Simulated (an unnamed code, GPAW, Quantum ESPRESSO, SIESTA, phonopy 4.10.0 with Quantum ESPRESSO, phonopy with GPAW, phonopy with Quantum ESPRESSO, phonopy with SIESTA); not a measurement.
## CdAgCl3 (Pm-3m): modes at Γ in several programs

Aim: the zone-centre modes of CdAgCl3 (Pm-3m) from the forces on displaced atoms, in more than one program.

Main program and level: Quantum ESPRESSO 7.5; DFT PBE, plane waves, GBRV ultrasoft pseudopotentials (first level).

The structure was built from a prototype and need not be the compound's stable phase.

### Step 1. The structure

Symmetry: Pm-3m, No. 221, cubic system. The conventional cell has a = 5.354 Å, b = 5.354 Å, c = 5.354 Å, α = 90.00°, β = 90.00°, γ = 90.00°. Nearest to Ag lie 12 Cl at 3.79 Å. Nearest to Cd lie 6 Cl at 2.68 Å. Nearest to Cl lie 2 Cd at 2.68 Å. Farther neighbours and most contacts between anions are not listed.

### Step 2. A probe with smearing

A cheap run with smearing and empty bands tells whether the crystal has a gap, which sets the smearing width and the k meshes later on.

This step: DFT PBE, scalar-relativistic, plane waves, PAW; PAW set soft_1 (unnamed code).

input.yaml

```yaml
crystal:
  lattice:
    - [5.3544, 0.0, 0.0]
    - [0.0, 5.3544, 0.0]
    - [0.0, 0.0, 5.3544]
  atoms:
    - { symbol: Ag, position: [0.0, 0.0, 0.0] }
    - { symbol: Cd, position: [0.5, 0.5, 0.5] }
    - { symbol: Cl, position: [0.5, 0.5, 0.0] }
    - { symbol: Cl, position: [0.5, 0.0, 0.5] }
    - { symbol: Cl, position: [0.0, 0.5, 0.5] }
kpoints:
  mp_grid: { grid: [4, 4, 4] }
hamiltonian:
  xc: pbe
  pseudopotentials: { kind: paw, paw: { folder: soft_1 } }
scf:
  occupations: { method: gaussian, width: 0.1 }
output:
  forces: true
  stress: true
  eigenvalues: true
```

Launch:

```console
$ dft run input.yaml --threads 4 --pin off --max-ram 9216MiB --backend cpu --events-out ev --progress --plain --runs-dir out
```

Numbers of over 12 decimals in the logs are rounded to 6 here.

What it wrote:

```text
Engine: dft, aarch64-unknown-linux-gnu
Pseudopotentials: kind: paw
Pseudopotential: Ag, paw, valence charge 19, recommended cutoff 420 eV (normal), soft_1/Ag.paw
Pseudopotential: Cd, paw, valence charge 20, recommended cutoff 420 eV (normal), soft_1/Cd.paw
Pseudopotential: Cl, paw, valence charge 7, recommended cutoff 420 eV (normal), soft_1/Cl.paw
Functional definition: PBE
  parameter kappa = 0.804
  parameter beta = 0.066725
  exchange = pbe_x(kappa = kappa, mu = beta*pi^2/3)
  correlation = pbe_c(beta = beta)
Crystal: 5 atoms, lattice volume = 153.509 Å³
Basis set: ecut = 420 eV, 2969 PW (Γ), exchange–correlation on 72×72×72 points (8 copies of the dense FFT grid, shifted against one another)
Bands: 36, of which v1, the nominal top of the filled ones, is band 30 counted from 1 (29 counted from 0)
Symmetry: 48 space group operations
Space group: Pm-3m (ITA 221), of the structure as read, at distance tolerance 5.4e-5 Å
[...]
--- Forces (eV/Å), atoms counted from 1 ---
  atom   1  Ag    -0.00000000     0.00000000     0.00000000
  atom   2  Cd     0.00000000     0.00000000     0.00000000
  atom   3  Cl    -0.00000000    -0.00000000    -0.00000000
  atom   4  Cl     0.00000000    -0.00000000     0.00000000
  atom   5  Cl     0.00000000    -0.00000000    -0.00000000
  max |Σ_I F_I| component: 1.29e-28 eV/Å
--- Stress (GPa, compression-positive) ---
       -2.666946       0.000000      -0.000000
       -0.000000      -2.666946       0.000000
        0.000000      -0.000000      -2.666946
  P = ⅓ Tr σ = -2.6669 GPa (-26.669 kbar)
--- Band table (eV; the first three rows and the last of 10) ---
  k-point 0: bands = [... 26 lower, 1.8288, 1.8878, 1.8878, 1.8878, 3.8201, 4.2923, 10.5968, 10.5968, ... 1 higher]
  k-point 1: bands = [... 26 lower, 1.7668, 1.8294, 1.9131, 1.9131, 4.4904, 5.1930, 9.0131, 10.1046, ... 1 higher]
  k-point 2: bands = [... 26 lower, 1.6640, 1.8299, 1.9635, 1.9635, 5.0790, 6.5025, 8.0286, 9.7882, ... 1 higher]
  k-point 9: bands = [... 26 lower, 2.3367, 2.3367, 2.3801, 2.3801, 4.4032, 8.9225, 8.9225, 8.9225, ... 1 higher]
[key lines of the parts left out:]
SCF converged after 9 iterations
Free energy (F): -19086.188268 eV
Fermi energy:    3.106884 eV
```

Run time: 1.2 s. Hardware: 4 threads of Arm Neoverse V1, shared host; peak memory 0.44 GiB.

Worked out from the results:

* pressure: -2.667 GPa
* gap on the k-mesh: 1.440 eV
* volume per atom: 30.70 Å³

A gap of 1.4 eV opens on this mesh, so the crystal is taken as an insulator; the start stands at -2.7 GPa.

### Step 3. The level's own cell, Quantum ESPRESSO PBE

A level has its own equilibrium cell, which is sought here; levels that aren't relaxed below take the first one's cell. Plane waves with GBRV ultrasoft potentials: the basis doesn't move with the atoms and converges with the cutoff.

This step: DFT PBE, plane waves, GBRV ultrasoft pseudopotentials (Quantum ESPRESSO 7.5).

relax.py

```python
import os
import numpy as np
from ase.io import read, write
from ase.calculators.espresso import Espresso, EspressoProfile
from ase.constraints import FixSymmetry
from ase.optimize import BFGS
from ase.filters import FrechetCellFilter

def calculator(label):
    return Espresso(profile=EspressoProfile(command='mpirun -n 4 pw.x -nk 4', pseudo_dir=os.path.abspath('pseudo')), directory=label,
                    pseudopotentials={'Ag': 'Ag.upf', 'Cd': 'Cd.upf', 'Cl': 'Cl.upf'}, kpts=(4, 4, 4),
                    input_data=dict(ecutwfc=54.0, ecutrho=324.0, occupations='smearing', smearing='gaussian', degauss=0.002, conv_thr=1e-10,
                                    mixing_beta=0.7, electron_maxstep=200, tprnfor=True, tstress=True, disk_io='none'))

atoms = read('POSCAR')
atoms.set_constraint(FixSymmetry(atoms, symprec=1e-3))
atoms.calc = calculator('relax')
opt = BFGS(FrechetCellFilter(atoms), trajectory='relax.traj')
if not opt.run(fmax=0.002, steps=80):
    raise RuntimeError('relaxation not converged')
print('cell', atoms.cell.cellpar().round(4), 'volume per atom', round(atoms.get_volume() / len(atoms), 4))
```

POSCAR

```
Ag Cd Cl
 1.0000000000000000
     5.3544000000000000    0.0000000000000000    0.0000000000000000
     0.0000000000000000    5.3544000000000000    0.0000000000000000
     0.0000000000000000    0.0000000000000000    5.3544000000000000
 Ag  Cd  Cl 
   1   1   3
Direct
  0.0000000000000000  0.0000000000000000  0.0000000000000000
  0.5000000000000000  0.5000000000000000  0.5000000000000000
  0.5000000000000000  0.5000000000000000  0.0000000000000000
  0.5000000000000000  0.0000000000000000  0.5000000000000000
  0.0000000000000000  0.5000000000000000  0.5000000000000000
```

Launch:

```console
$ python relax.py
```

What it wrote:

```text
[clock times left out]
Step          Energy          fmax
BFGS:    0    -6944.482918        0.543484
BFGS:    1    -6944.494578        0.523618
BFGS:    2    -6944.601172        0.108873
BFGS:    3    -6944.610844        0.016411
BFGS:    4    -6944.610189        0.000380
cell [ 5.1673  5.1673  5.1673 90.     90.     90.    ] volume per atom 27.5943
```

Step by step:

```
step  energy less that of the first step (eV)  volume (Å³)
   1                                   0.0000       153.51
   2                                  -0.0117       152.80
   3                                  -0.1183       135.52
   4                                  -0.1279       138.35
   5                                  -0.1273       137.97
```

```
conventional cell, symmetrised  before  after   change
                         a (Å)   5.354  5.167   -3.5 %
                         b (Å)   5.354  5.167   -3.5 %
                         c (Å)   5.354  5.167   -3.5 %
              volume (Å³/atom)   30.70  27.59  -10.1 %
```

The relaxed structure:

```
Ag Cd Cl
1.0
     5.16729    0.00000    0.00000
     0.00000    5.16729    0.00000
     0.00000    0.00000    5.16729
Ag Cd Cl
1 1 3
Direct
  0.00000 0.00000 0.00000
  0.50000 0.50000 0.50000
  0.50000 0.50000 0.00000
  0.50000 0.00000 0.50000
  0.00000 0.50000 0.50000
```

Numbers from this step:

| Property | Result |
| --- | --- |
| volume per atom | 27.59 Å³ |

The cutoff is raised for this step, since the stress converges more slowly than the forces and a low one would shrink the cell.

### Step 4. Displaced cells, Quantum ESPRESSO PBE (own cell)

At the zone centre all cells move alike, so single atoms of the unit cell are moved, by 0.02 Å along the few directions that symmetry leaves unlike.

forces.py

```python
import os
import numpy as np
from ase.io import read, write
from ase.calculators.espresso import Espresso, EspressoProfile
from glob import glob

def calculator(label):
    return Espresso(profile=EspressoProfile(command='mpirun -n 4 pw.x -nk 4', pseudo_dir=os.path.abspath('pseudo')), directory=label,
                    pseudopotentials={'Ag': 'Ag.upf', 'Cd': 'Cd.upf', 'Cl': 'Cl.upf'}, kpts=(4, 4, 4),
                    input_data=dict(ecutwfc=40.0, ecutrho=240.0, occupations='smearing', smearing='gaussian', degauss=0.002, conv_thr=1e-10,
                                    mixing_beta=0.7, electron_maxstep=200, tprnfor=True, tstress=False, disk_io='none'))

forces = []
for name in sorted(glob('POSCAR-*')):
    atoms = read(name, format='vasp')
    atoms.calc = calculator(name.replace('POSCAR', 'disp'))
    forces.append(atoms.get_forces())
    print(name, 'energy', round(atoms.get_potential_energy(), 6), 'eV  largest force', round(float(abs(forces[-1]).max()), 5), 'eV/A', flush=True)
np.save('forces.npy', np.array(forces))
```

POSCAR

```
Ag Cd Cl
 1.0000000000000000
     5.1672944999999988    0.0000000000000000    0.0000000000000000
     0.0000000000000000    5.1672944999999988    0.0000000000000000
     0.0000000000000000    0.0000000000000000    5.1672944999999988
 Ag  Cd  Cl 
   1   1   3
Direct
  0.0000000000000000  0.0000000000000000  0.0000000000000000
  0.5000000000000000  0.5000000000000000  0.5000000000000000
  0.5000000000000000  0.5000000000000000  0.0000000000000000
  0.5000000000000000  0.0000000000000000  0.5000000000000000
  0.0000000000000000  0.5000000000000000  0.5000000000000000
```

displace.py

```python
import phonopy
from phonopy.interface.calculator import read_crystal_structure, write_supercells_with_displacements

cell, info = read_crystal_structure('POSCAR', interface_mode='vasp')
ph = phonopy.Phonopy(cell, supercell_matrix=[1, 1, 1], primitive_matrix='P')
ph.generate_displacements(distance=0.02)
write_supercells_with_displacements('vasp', ph.supercell, ph.supercells_with_displacements)
ph.save('phonopy_disp.yaml')
print(len(ph.supercells_with_displacements), 'displaced supercells of', len(ph.supercell), 'atoms')
```

Launch:

```console
$ python displace.py
$ python forces.py
```

What it wrote:

```text
POSCAR-001 energy -6944.534537 eV  largest force 0.02282 eV/A
POSCAR-002 energy -6944.533452 eV  largest force 0.10536 eV/A
POSCAR-003 energy -6944.533578 eV  largest force 0.10968 eV/A
```

Hardware: 4 MPI ranks.

The largest force components lie between 0.023 and 0.11 eV/Å. The forces are taken at 40 Ry, well under the cutoff of the relaxation, so they carry a larger basis error.

### Step 5. From forces to phonons, Quantum ESPRESSO PBE (own cell)

Forces over shifts give the constants, symmetry fills in the rest, and the drift of the forces is removed so that the acoustic modes vanish at Γ.

phonons.py

```python
import numpy as np
import phonopy

ph = phonopy.load('phonopy_disp.yaml', produce_fc=False, is_nac=False)
f = np.load('forces.npy')
ph.forces = f - f.mean(axis=1, keepdims=True)
ph.produce_force_constants()
ph.symmetrize_force_constants()
ph.run_qpoints([[0, 0, 0]])
print('THz', np.round(ph.qpoints.frequencies[0], 3))
ph.set_irreps([0, 0, 0], degeneracy_tolerance=0.05)
ph.show_irreps()
```

Launch:

```console
$ python phonons.py
```

What it wrote:

```text
THz [-2.549 -2.549 -2.549 -2.28  -2.28  -2.28  -0.    -0.     0.     1.604
  1.604  1.604  7.983  7.983  7.983]

-------------------------------
  Irreducible representations
-------------------------------
q-point: [0. 0. 0.]
Point group: m-3m
Point group at q-point: m-3m

Original rotation matrices:

     1         2         3         4         5         6
 --------  --------  --------  --------  --------  --------
  1  0  0  -1  0  0   0 -1  0   0  1  0  -1  0  0   1  0  0
  0  1  0   0 -1  0   1  0  0  -1  0  0   0 -1  0   0  1  0
  0  0  1   0  0 -1   0  0  1   0  0 -1   0  0  1   0  0 -1

     7         8         9        10        11        12
 --------  --------  --------  --------  --------  --------
  0  1  0   0 -1  0   1  0  0  -1  0  0   0 -1  0   0  1  0
 -1  0  0   1  0  0   0 -1  0   0  1  0  -1  0  0   1  0  0
  0  0  1   0  0 -1   0  0 -1   0  0  1   0  0 -1   0  0  1

    13        14        15        16        17        18
 --------  --------  --------  --------  --------  --------
 -1  0  0   1  0  0   0  1  0   0 -1  0   0  0  1   0  0 -1
  0  1  0   0 -1  0   1  0  0  -1  0  0   1  0  0  -1  0  0
  0  0 -1   0  0  1   0  0 -1   0  0  1   0  1  0   0 -1  0

    19        20        21        22        23        24
 --------  --------  --------  --------  --------  --------
  0  0  1   0  0 -1   0  0  1   0  0 -1   0  0  1   0  0 -1
  0 -1  0   0  1  0  -1  0  0   1  0  0   0  1  0   0 -1  0
  1  0  0  -1  0  0   0 -1  0   0  1  0  -1  0  0   1  0  0

    25        26        27        28        29        30
 --------  --------  --------  --------  --------  --------
  0  0 -1   0  0  1   0  0 -1   0  0  1   0  0 -1   0  0  1
  1  0  0  -1  0  0   0 -1  0   0  1  0  -1  0  0   1  0  0
  0 -1  0   0  1  0  -1  0  0   1  0  0   0  1  0   0 -1  0

    31        32        33        34        35        36
 --------  --------  --------  --------  --------  --------
  0  0 -1   0  0  1   0  1  0   0 -1  0   1  0  0  -1  0  0
[...]
37        38        39        40        41        42
 --------  --------  --------  --------  --------  --------
[...]
43        44        45        46        47        48
 --------  --------  --------  --------  --------  --------
[...]
Transformation matrix:

 1.000  0.000  0.000
 0.000  1.000  0.000
 0.000  0.000  1.000

Rotation matrices after transformation matrix:

     E         i        C4        S4       C4^2       sgh
 --------  --------  --------  --------  --------  --------
[...]
C4        S4       C4^2       sgh       C2        sgd
 --------  --------  --------  --------  --------  --------
[...]
C4^2       sgh       C2        sgd       C3        S6
 --------  --------  --------  --------  --------  --------
[...]
C2        sgd       C3        S6        C4        S4
 --------  --------  --------  --------  --------  --------
[...]
C3        S6        C2        sgd       C3        S6
 --------  --------  --------  --------  --------  --------
[...]
C4        S4        C3        S6        C4        S4
 --------  --------  --------  --------  --------  --------
[...]
0  1  0   0 -1  0   0  0  1   0  0 -1   0  0  1   0  0 -1
  1  0  0  -1  0  0   1  0  0  -1  0  0   0 -1  0   0  1  0

    C3        S6        C2        sgd       C3        S6
 --------  --------  --------  --------  --------  --------
  0 -1  0   0  1  0  -1  0  0   1  0  0   0 -1  0   0  1  0
  0  0  1   0  0 -1   0  0  1   0  0 -1   0  0 -1   0  0  1
 -1  0  0   1  0  0   0  1  0   0 -1  0   1  0  0  -1  0  0

    C2        sgd       C3        S6        C4        S4
 --------  --------  --------  --------  --------  --------
 -1  0  0   1  0  0   0  1  0   0 -1  0   1  0  0  -1  0  0
  0  0 -1   0  0  1   0  0 -1   0  0  1   0  0 -1   0  0  1
  0 -1  0   0  1  0  -1  0  0   1  0  0   0  1  0   0 -1  0

Character table:

  1 (  -2.549): T1u
    ( 3,   0.0) ( 3, 180.0) ( 1,   0.0) ( 1, 180.0) ( 1, 180.0) ( 1,   0.0)
    ( 1,   0.0) ( 1, 180.0) ( 1, 180.0) ( 1,   0.0) ( 1, 180.0) ( 1,   0.0)
    ( 1, 180.0) ( 1,   0.0) ( 1, 180.0) ( 1,   0.0) ( 0,   0.0) ( 0,   0.0)
    ( 1, 180.0) ( 1,   0.0) ( 0,   0.0) ( 0,   0.0) ( 1,   0.0) ( 1, 180.0)
    ( 0,   0.0) ( 0,   0.0) ( 1, 180.0) ( 1,   0.0) ( 0,   0.0) ( 0,   0.0)
    ( 1,   0.0) ( 1, 180.0) ( 0,   0.0) ( 0,   0.0) ( 1,   0.0) ( 1, 180.0)
    ( 0,   0.0) ( 0,   0.0) ( 1, 180.0) ( 1,   0.0) ( 0,   0.0) ( 0,   0.0)
    ( 1, 180.0) ( 1,   0.0) ( 0,   0.0) ( 0,   0.0) ( 1,   0.0) ( 1, 180.0)

  4 (  -2.280): T2u
    ( 3,   0.0) ( 3, 180.0) ( 1, 180.0) ( 1,   0.0) ( 1, 180.0) ( 1,   0.0)
    ( 1, 180.0) ( 1,   0.0) ( 1, 180.0) ( 1,   0.0) ( 1,   0.0) ( 1, 180.0)
    ( 1, 180.0) ( 1,   0.0) ( 1,   0.0) ( 1, 180.0) ( 0,   0.0) ( 0,   0.0)
    ( 1,   0.0) ( 1, 180.0) ( 0,   0.0) ( 0,   0.0) ( 1, 180.0) ( 1,   0.0)
    ( 0,   0.0) ( 0,   0.0) ( 1,   0.0) ( 1, 180.0) ( 0,   0.0) ( 0,   0.0)
    ( 1, 180.0) ( 1,   0.0) ( 0,   0.0) ( 0,   0.0) ( 1, 180.0) ( 1,   0.0)
    ( 0,   0.0) ( 0,   0.0) ( 1,   0.0) ( 1, 180.0) ( 0,   0.0) ( 0,   0.0)
    ( 1,   0.0) ( 1, 180.0) ( 0,   0.0) ( 0,   0.0) ( 1, 180.0) ( 1,   0.0)

  7 (  -0.000): T1u
[...]
10 (   1.604): T1u
[...]
13 (   7.983): T1u
    ( 3,   0.0) ( 3, 180.0) ( 1,   0.0) ( 1, 180.0) ( 1, 180.0) ( 1,   0.0)
    ( 1,   0.0) ( 1, 180.0) ( 1, 180.0) ( 1,   0.0) ( 1, 180.0) ( 1,   0.0)
    ( 1, 180.0) ( 1,   0.0) ( 1, 180.0) ( 1,   0.0) ( 0,   0.0) ( 0,   0.0)
    ( 1, 180.0) ( 1,   0.0) ( 0,   0.0) ( 0,   0.0) ( 1,   0.0) ( 1, 180.0)
    ( 0,   0.0) ( 0,   0.0) ( 1, 180.0) ( 1,   0.0) ( 0,   0.0) ( 0,   0.0)
    ( 1,   0.0) ( 1, 180.0) ( 0,   0.0) ( 0,   0.0) ( 1,   0.0) ( 1, 180.0)
    ( 0,   0.0) ( 0,   0.0) ( 1, 180.0) ( 1,   0.0) ( 0,   0.0) ( 0,   0.0)
    ( 1, 180.0) ( 1,   0.0) ( 0,   0.0) ( 0,   0.0) ( 1,   0.0) ( 1, 180.0)
```

Worked out from the results:

* highest optical zone-centre mode (no LO-TO term): 266.3 cm⁻¹
* lowest optical zone-centre mode: -85.04 cm⁻¹

No LO-TO term; unit eigenvectors of the mass-weighted matrix. The modes at Γ (shares of kinetic energy by element, %) (negative means imaginary):

```
mode  frequency (cm⁻¹)  symmetry  Ag %  Cd %  Cl %
   1             -85.0       T1u    48     0    52
   2             -85.0       T1u    48     0    52
   3             -85.0       T1u    48     0    52
   4             -76.0       T2u     0     0   100
   5             -76.0       T2u     0     0   100
   6             -76.0       T2u     0     0   100
   7               0.0       T1u    33    34    33
   8               0.0       T1u    33    34    33
   9               0.0       T1u    33    34    33
  10              53.5       T1u    19    53    28
  11              53.5       T1u    19    53    28
  12              53.5       T1u    19    53    28
  13             266.3       T1u     0    13    87
  14             266.3       T1u     0    13    87
  15             266.3       T1u     0    13    87
```

Displacements in mode 1 (-85.0 cm⁻¹), the largest set to 1:
```
Ag1  0.00  0.79  0.62
Cd2  0.00 -0.04 -0.03
Cl3  0.00 -1.00 -0.23
Cl4  0.00 -0.29 -0.79
Cl5  0.00 -1.00 -0.79
```

Displacements in mode 15 (266.3 cm⁻¹), the largest set to 1:
```
Ag1  0.00  0.00 -0.01
Cd2  0.00  0.00 -0.22
Cl3  0.00  0.00  1.00
Cl4  0.00  0.00 -0.14
Cl5  0.00  0.00 -0.14
```

The lowest optical mode at Γ is imaginary, 85i cm⁻¹.

### Step 6. Relaxing the cell, GPAW PBE

A level has its own equilibrium cell, which is sought here; levels that aren't relaxed below take the first one's cell. Plane waves don't move with the atoms and converge with the cutoff; the PAW setups add fixed atomic parts.

This step: DFT PBE, scalar-relativistic, plane waves, GPAW PAW setups (GPAW 26.7.0).

relax.py

```python
import os
import numpy as np
from ase.io import read, write
from gpaw import GPAW, PW, FermiDirac
from ase.constraints import FixSymmetry
from ase.optimize import BFGS
from ase.filters import FrechetCellFilter

def calculator(label):
    return GPAW(mode=PW(650), xc='PBE', kpts={'size': (6, 6, 6), 'gamma': True}, occupations=FermiDirac(0.01),
                convergence={'forces': 1e-4, 'density': 1e-7}, maxiter=200, txt=label + '.txt')

atoms = read('POSCAR')
atoms.set_constraint(FixSymmetry(atoms, symprec=1e-3))
atoms.calc = calculator('relax')
opt = BFGS(FrechetCellFilter(atoms), trajectory='relax.traj')
if not opt.run(fmax=0.002, steps=80):
    raise RuntimeError('relaxation not converged')
print('cell', atoms.cell.cellpar().round(4), 'volume per atom', round(atoms.get_volume() / len(atoms), 4))
```

POSCAR is that of step 4.

Launch:

```console
$ mpirun -n 4 gpaw python relax.py
```

What it wrote:

```text
[clock times left out]
Step          Energy          fmax
BFGS:    0      -11.904893        0.002036
BFGS:    1      -11.904893        0.001932
cell [ 5.1673  5.1673  5.1673 90.     90.     90.    ] volume per atom 27.5948
cell [ 5.1673  5.1673  5.1673 90.     90.     90.    ] volume per atom 27.5948
cell [ 5.1673  5.1673  5.1673 90.     90.     90.    ] volume per atom 27.5948
cell [ 5.1673  5.1673  5.1673 90.     90.     90.    ] volume per atom 27.5948
```

Little changed from the start: no atom moved by 0.005 Å and no cell edge by 0.1 %.

Its volume is that of the first level within 0.05 %. The cutoff is raised for this step, since the stress converges more slowly than the forces and a low one would shrink the cell.

(Continued in part 2 of 3.)

[Host names and launcher messages were left out of these logs when they were recorded.]

[Logs are printed without paths, hosts, clocks, repeated set-up lines and the standing remarks that a program may print on its own settings, such as how far it seeks lower states.]

[Hosts, paths, dates, database ids (printed as entryN), source tags and the programs' standing remarks are cut or masked in the printed files.]
